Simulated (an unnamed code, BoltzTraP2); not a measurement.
**CsKCl2 (invented, alpha-NaFeO2 type): band edges, effective masses and transport**

How do electrons and holes move in CsKCl2 (invented, alpha-NaFeO2 type)? Find the band edges, their curvature and the transport coefficients against doping.

Program: the unnamed code. Level of theory: DFT LDA, scalar-relativistic, plane waves, PAW. Results are calculated unless marked as measured.

### Step 1. Starting point

The structure is trigonal, space group R-3m (No. 166). Conventional cell: a = 4.716 Å, b = 4.716 Å, c = 23.106 Å, α = 90.00°, β = 90.00°, γ = 120.00°. Nearest to K lie 6 Cl at 3.33 Å. Nearest to Cs lie 6 Cl at 3.33 Å. Nearest to Cl lie 3 K at 3.33 Å and 3 Cs at 3.33 Å. Farther neighbours and most contacts between anions are not listed.

As a file:

```cif
data_structure
_symmetry_space_group_name_H-M 'R-3m:H'
_symmetry_Int_Tables_number 166
_cell_length_a 4.7164
_cell_length_b 4.7164
_cell_length_c 23.1056
_cell_angle_alpha 90.000
_cell_angle_beta 90.000
_cell_angle_gamma 120.000
_cell_volume 445.11
loop_
_atom_site_label
_atom_site_type_symbol
_atom_site_symmetry_multiplicity
_atom_site_Wyckoff_symbol
_atom_site_fract_x
_atom_site_fract_y
_atom_site_fract_z
_atom_site_occupancy
K1 K 3 a 0.00000 0.00000 0.00000 1
Cs1 Cs 3 b 0.66667 0.33333 0.83333 1
Cl1 Cl 6 c 0.33333 0.66667 0.91667 1
```

### Step 2. A first look on a coarse mesh

A coarse mesh with broad smearing shows cheaply whether there is a gap and how far the cell is from rest. The later settings follow from it.

Input file input.yaml:

```yaml
crystal:
  lattice:
    - [2.358201, 1.361508, 7.701853]
    - [-2.358201, 1.361508, 7.701853]
    - [0.0, -2.723016, 7.701853]
  atoms:
    - { symbol: K, position: [1.0, 0.0, 0.0] }
    - { symbol: Cs, position: [0.5, 0.5, 0.5] }
    - { symbol: Cl, position: [0.25, 0.25, 0.25] }
    - { symbol: Cl, position: [0.75, 0.75, 0.75] }
kpoints:
  mp_grid: { grid: [6, 6, 6] }
hamiltonian:
  xc: lda
scf:
  occupations: { method: gaussian, width: 0.1 }
output:
  forces: true
  stress: true
  eigenvalues: true
```

Run with:

```bash
dft run input.yaml --threads 2 --pin off --max-ram 5120MiB --backend cpu --events-out ev --progress --plain --runs-dir out
```

Numbers of over 12 decimals in the logs are rounded to 6 here.

The program printed:

```text
basis.fft_grid_basis auto: the FFT boxes are laid along the combinations [[1, 0, -1], [0, 1, -1], [0, 0, 1]] of the cell's own vectors, 4.716, 4.716 and 8.169 Å long. The dense box has 32×32×60 points. Along the cell's own vectors, as sized, it would have 60×60×60, 3.52 times as many. Of the 12 symmetry operations that the crystal satisfies within crystal.symmetry.tolerance (time reversal apart; of a slab, those that [...]
Engine: dft, x86_64-unknown-linux-gnu
Pseudopotentials: kind: paw
Pseudopotential: K, paw, valence charge 9, recommended cutoff 420 eV (normal), K.paw
Pseudopotential: Cs, paw, valence charge 9, recommended cutoff 420 eV (normal), Cs.paw
Pseudopotential: Cl, paw, valence charge 7, recommended cutoff 420 eV (normal), Cl.paw
Functional definition: SPW92
  exchange = slater_x
  correlation = pw_c
Crystal: 4 atoms, lattice volume = 148.370 Å³
Basis set: ecut = 420 eV, 2917 PW (Γ), FFT grids on a1−a3, a2−a3, a3
Bands: 20, of which v1, the nominal top of the filled ones, is band 16 counted from 1 (15 counted from 0)
Symmetry: 12 space group operations
Space group: R-3m (ITA 166), of the structure as read, at distance tolerance 5.3e-5 Å
k-points: 32 of 216
Non-local potential: K, projectors of the file, l = 0: 3, l = 1: 2, l = 2: 2
Non-local potential: Cs, projectors of the file, l = 0: 3, l = 1: 2, l = 2: 2, l = 3: 2
Non-local potential: Cl, projectors of the file, l = 0: 2, l = 1: 2, l = 2: 2
PAW form: soft (Blöchl's): semilocal exchange-correlation on the pseudo side does not see the compensation charge
PAW frozen core: K, regenerated for the run's functional, and the local potential with it (the file was generated under x = pbe(κ = 0.804, μ = 0.219515), c = pbe(β = 0.066725))
PAW frozen core: Cs, regenerated for the run's functional, and the local potential with it (the file was generated under x = pbe(κ = 0.804, μ = 0.219515), c = pbe(β = 0.066725))
PAW frozen core: Cl, regenerated for the run's functional, and the local potential with it (the file was generated under x = pbe(κ = 0.804, μ = 0.219515), c = pbe(β = 0.066725))
PAW one-centre angular grid: K, 110 points (default); XC on 64 Gauss nodes
PAW one-centre angular grid: Cs, 194 points (default); XC on 64 Gauss nodes
PAW one-centre angular grid: Cl, 110 points (default); XC on 64 Gauss nodes
Initial density: superposition of atomic densities (neutral atoms: chi_scale 0, normalization atom), corrected by the library's trained network
Initial wavefunctions: pseudopotential atomic-orbital guess
Functional: x = slater, c = lda
SCF iter   1: F=—  HF=-9096.985264 eV  |F-HF|=—  |Δ(HF+E_count)|=         —  Δρ=5.19e-3  dr2=4.40e-2  ethr=1.77e-3  ⟨swp⟩=7.4  Hψ=3468  notcnv=0
preconditioner: auto → Resta (q_TF=auto, 2.113 Å⁻¹)  ε∞=2.8  [insulator: Δε(μ)=4.443 eV  Ē_g=12.101 eV  σ=0.100 eV  W_gap=1.00  n_scr=28 (ndim 8)  ℏωp=16.1 eV  f_vac=0.107  D(μ)=0.00/eV (n_scr^D=0)  ε∞_Penn≈2.8]
SCF iter   2: F=—  HF=-9096.971730 eV  |F-HF|=—  |Δ(HF+E_count)|=   1.35e-2  Δρ=2.58e-3  dr2=7.69e-3  ethr=1.38e-4  ⟨swp⟩=2.2  Hψ=1316  notcnv=0
SCF iter   3: F=—  HF=-9096.969651 eV  |F-HF|=—  |Δ(HF+E_count)|=   2.08e-3  Δρ=5.26e-4  dr2=4.63e-4  ethr=2.40e-5  ⟨swp⟩=1.5  Hψ=768  notcnv=0
SCF iter   4: F=—  HF=-9096.969636 eV  |F-HF|=—  |Δ(HF+E_count)|=   1.50e-5  Δρ=9.35e-5  dr2=1.32e-5  ethr=1.45e-6  ⟨swp⟩=2.2  Hψ=1002  notcnv=0
SCF iter   5: F=—  HF=-9096.969651 eV  |F-HF|=—  |Δ(HF+E_count)|=   1.49e-5  Δρ=1.67e-5  dr2=5.79e-7  ethr=4.11e-8  ⟨swp⟩=2.6  Hψ=1135  notcnv=0
SCF iter   6: F=-9096.969651 eV  HF=-9096.969651 eV  |F-HF|=1.27e-8  |Δ(HF+E_count)|=   4.47e-7  Δρ=4.14e-6  dr2=3.36e-8  ethr=3.13e-10  ⟨swp⟩=7.2  Hψ=3291  notcnv=0
SCF 1 converged in 6 iterations: F = -9096.969651 eV  dr2 = 3.36e-8
  greatest PAW one-centre occupation: 0.985 electrons in one spin orbital (limit 2), on the K atom at site 0 (counted from 0), in its partial waves of l = 0
SCF converged after 6 iterations
Free energy (F): -9096.969651 eV
Harris-Foulkes:  -9096.969651 eV  (|F-HF|=1.27e-8)
Internal energy: -9096.969651 eV  (E = F + TS)
E sigma→0 (E₀):  -9096.969651 eV
Fermi energy:    3.002273 eV
--- Per-component energies (eV) ---
  E_band       = -218.658369
  E_kinetic    = 718.569345
  E_local      = -1392.928801  (includes V_loc(G=0)·N_el)
  E_nonlocal   = 108.205002
  E_hartree    = 465.614849
  E_xc         = -518.176592
  E_vxc        = -533.789538  (∫ρ·V_xc dr)
  E_paw        = -6895.982286  (= ΣΔE_a)
  E_vpaw       = -49.944213  (= ΣTr[D̂ρ^β])
  E_aug_tail   = 0.000194  (compensation charges beyond the density's cutoff)
  E_ewald      = -1583.180401
  E_core_change = 0.909040  (= ΣΔE_core)
  E_smearing   = -0.000000  (= −TS)
  E_closure    = 0.000000  (closes the sum)
  Σ components = -9096.969651   (vs F -9096.969651, Δ=0.00e0)
--- Forces (eV/Å), atoms counted from 1 ---
  atom   1  K      0.00000000    -0.00000000     0.00000000
  atom   2  Cs     0.00000000     0.00000000    -0.00000000
  atom   3  Cl     0.00000000     0.00000000     0.42171174
  atom   4  Cl     0.00000000    -0.00000000    -0.42171174
  max |Σ_I F_I| component: 5.30e-31 eV/Å
--- Stress (GPa, compression-positive) ---
       -1.435451       0.000000       0.000000
        0.000000      -1.435451      -0.000000
        0.000000      -0.000000      -1.430476
  P = ⅓ Tr σ = -1.4338 GPa (-14.338 kbar)
--- Band table (eV; the first three rows and the last of 32) ---
  k-point 0: bands = [... 12 lower, 0.3434, 0.7106, 0.7204, 0.7204, 5.2826, 7.7901, 7.9914, 8.0834]
  k-point 1: bands = [... 12 lower, 0.3701, 0.4933, 0.6765, 0.6946, 5.8177, 7.5204, 7.9576, 8.1104]
  k-point 2: bands = [... 12 lower, 0.3685, 0.5546, 0.6129, 0.6670, 6.8201, 7.0786, 7.8765, 8.3743]
  k-point 31: bands = [... 12 lower, 0.4486, 0.4486, 0.6036, 0.6036, 6.4306, 6.6236, 7.5645, 8.2541]
```

Run time: 1.9 s. Hardware: 2 threads of Intel Xeon Platinum 8488C (Sapphire Rapids), shared host; peak memory 0.44 GiB; 3.6 s of CPU time.

This step gave:

```yaml
free_energy: -9096.9697 eV
pressure: -1.434 GPa
energy_per_atom: -2274.2424 eV
volume_per_atom: 37.09 Å³
vbm_k: 0, 0, 0
cbm_k: 0, 0, 0
gap_on_the_ground_state_mesh: 4.562 eV
direct_gap_on_the_ground_state_mesh: 4.562 eV
```

Force by atom:

| atom | x (eV/Å) | y (eV/Å) | z (eV/Å) | size |
| --- | --- | --- | --- | --- |
| K1 | 0.000 | 0.000 | 0.000 | 0.000 |
| Cs2 | 0.000 | 0.000 | 0.000 | 0.000 |
| Cl3 | 0.000 | 0.000 | 0.422 | 0.422 |
| Cl4 | 0.000 | 0.000 | -0.422 | 0.422 |

The cell starts stretched (-1.4 GPa), and the mesh shows a gap of 4.56 eV.

(Part 1 of 4 ends here.)

[Launcher and loader lines and one remark on files are left out of these logs.]

[Logs are printed without paths, hosts, clocks, repeated set-up lines and the standing remarks that a program may print on its own settings, such as how far it seeks lower states.]

[Hosts, paths, dates, database ids (printed as entryN), source tags and the programs' standing remarks are cut or masked in the printed files.]
